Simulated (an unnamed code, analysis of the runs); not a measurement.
# Calculated records

### From contact to tunnelling in a linear Ag chain

The cell holds 12 atoms: 12 Ag. Its edges and angles: a = 7.500 Å, b = 7.500 Å, c = 31.637 Å, α = 90.0°, β = 90.0°, γ = 90.0°. Vacuum lies along a and b. The structure's axis is c.

- method: DFT PBE, plane waves, PAW; transmission of a junction in a chain (and 5 further levels or steps)
- program: the unnamed code and analysis of the runs above
- settings of one run: stretch of the bond -0.2 Å, cutoff 420 eV, 1×1×4 k-mesh, smearing width 0.05 eV, PAW set soft 2
- cost: 12 runs, 5.9 min in all on 4 threads of Intel Xeon Platinum 8375C at 2.90GHz (Ice Lake), shared host (the runs of this entry)
- notes: The program’s warnings: xc potential rough in thin density. The lead’s cell of one atom keeps the chain straight and evenly spaced; a zigzag or dimerised form may lie lower.
- conductance, bond stretched by -0.2 Å: 0.995 G₀
- conductance, bond stretched by 0.3 Å: 0.983 G₀
- conductance, bond stretched by 0.7 Å: 0.885 G₀
- conductance, bond stretched by 1.2 Å: 0.634 G₀
- conductance, bond stretched by 1.8 Å: 0.302 G₀
- conductance, bond stretched by 2.5 Å: 0.0903 G₀
- conductance, bond stretched by 3.3 Å: 0.0187 G₀
- conductance, bond stretched by 4.2 Å: 0.00289 G₀
- mean slope of −ln G over the 4 widest gaps: 1.94 per Å, one decade in 1.18 Å

The conductance falls from 0.995 G₀ to 0.00289 G₀ as the bond goes from -0.2 to 4.2 Å of stretch. If the last points tunnel through a flat barrier, the slope of 1.94 per Å, fitted over the 4 widest gaps, answers to an apparent barrier of 3.6 eV; this is no work function, since the chain's confinement and orbital character enter.

[Hosts, paths, dates, database ids (printed as entryN), source tags and the programs' standing remarks are cut or masked in the printed files.]
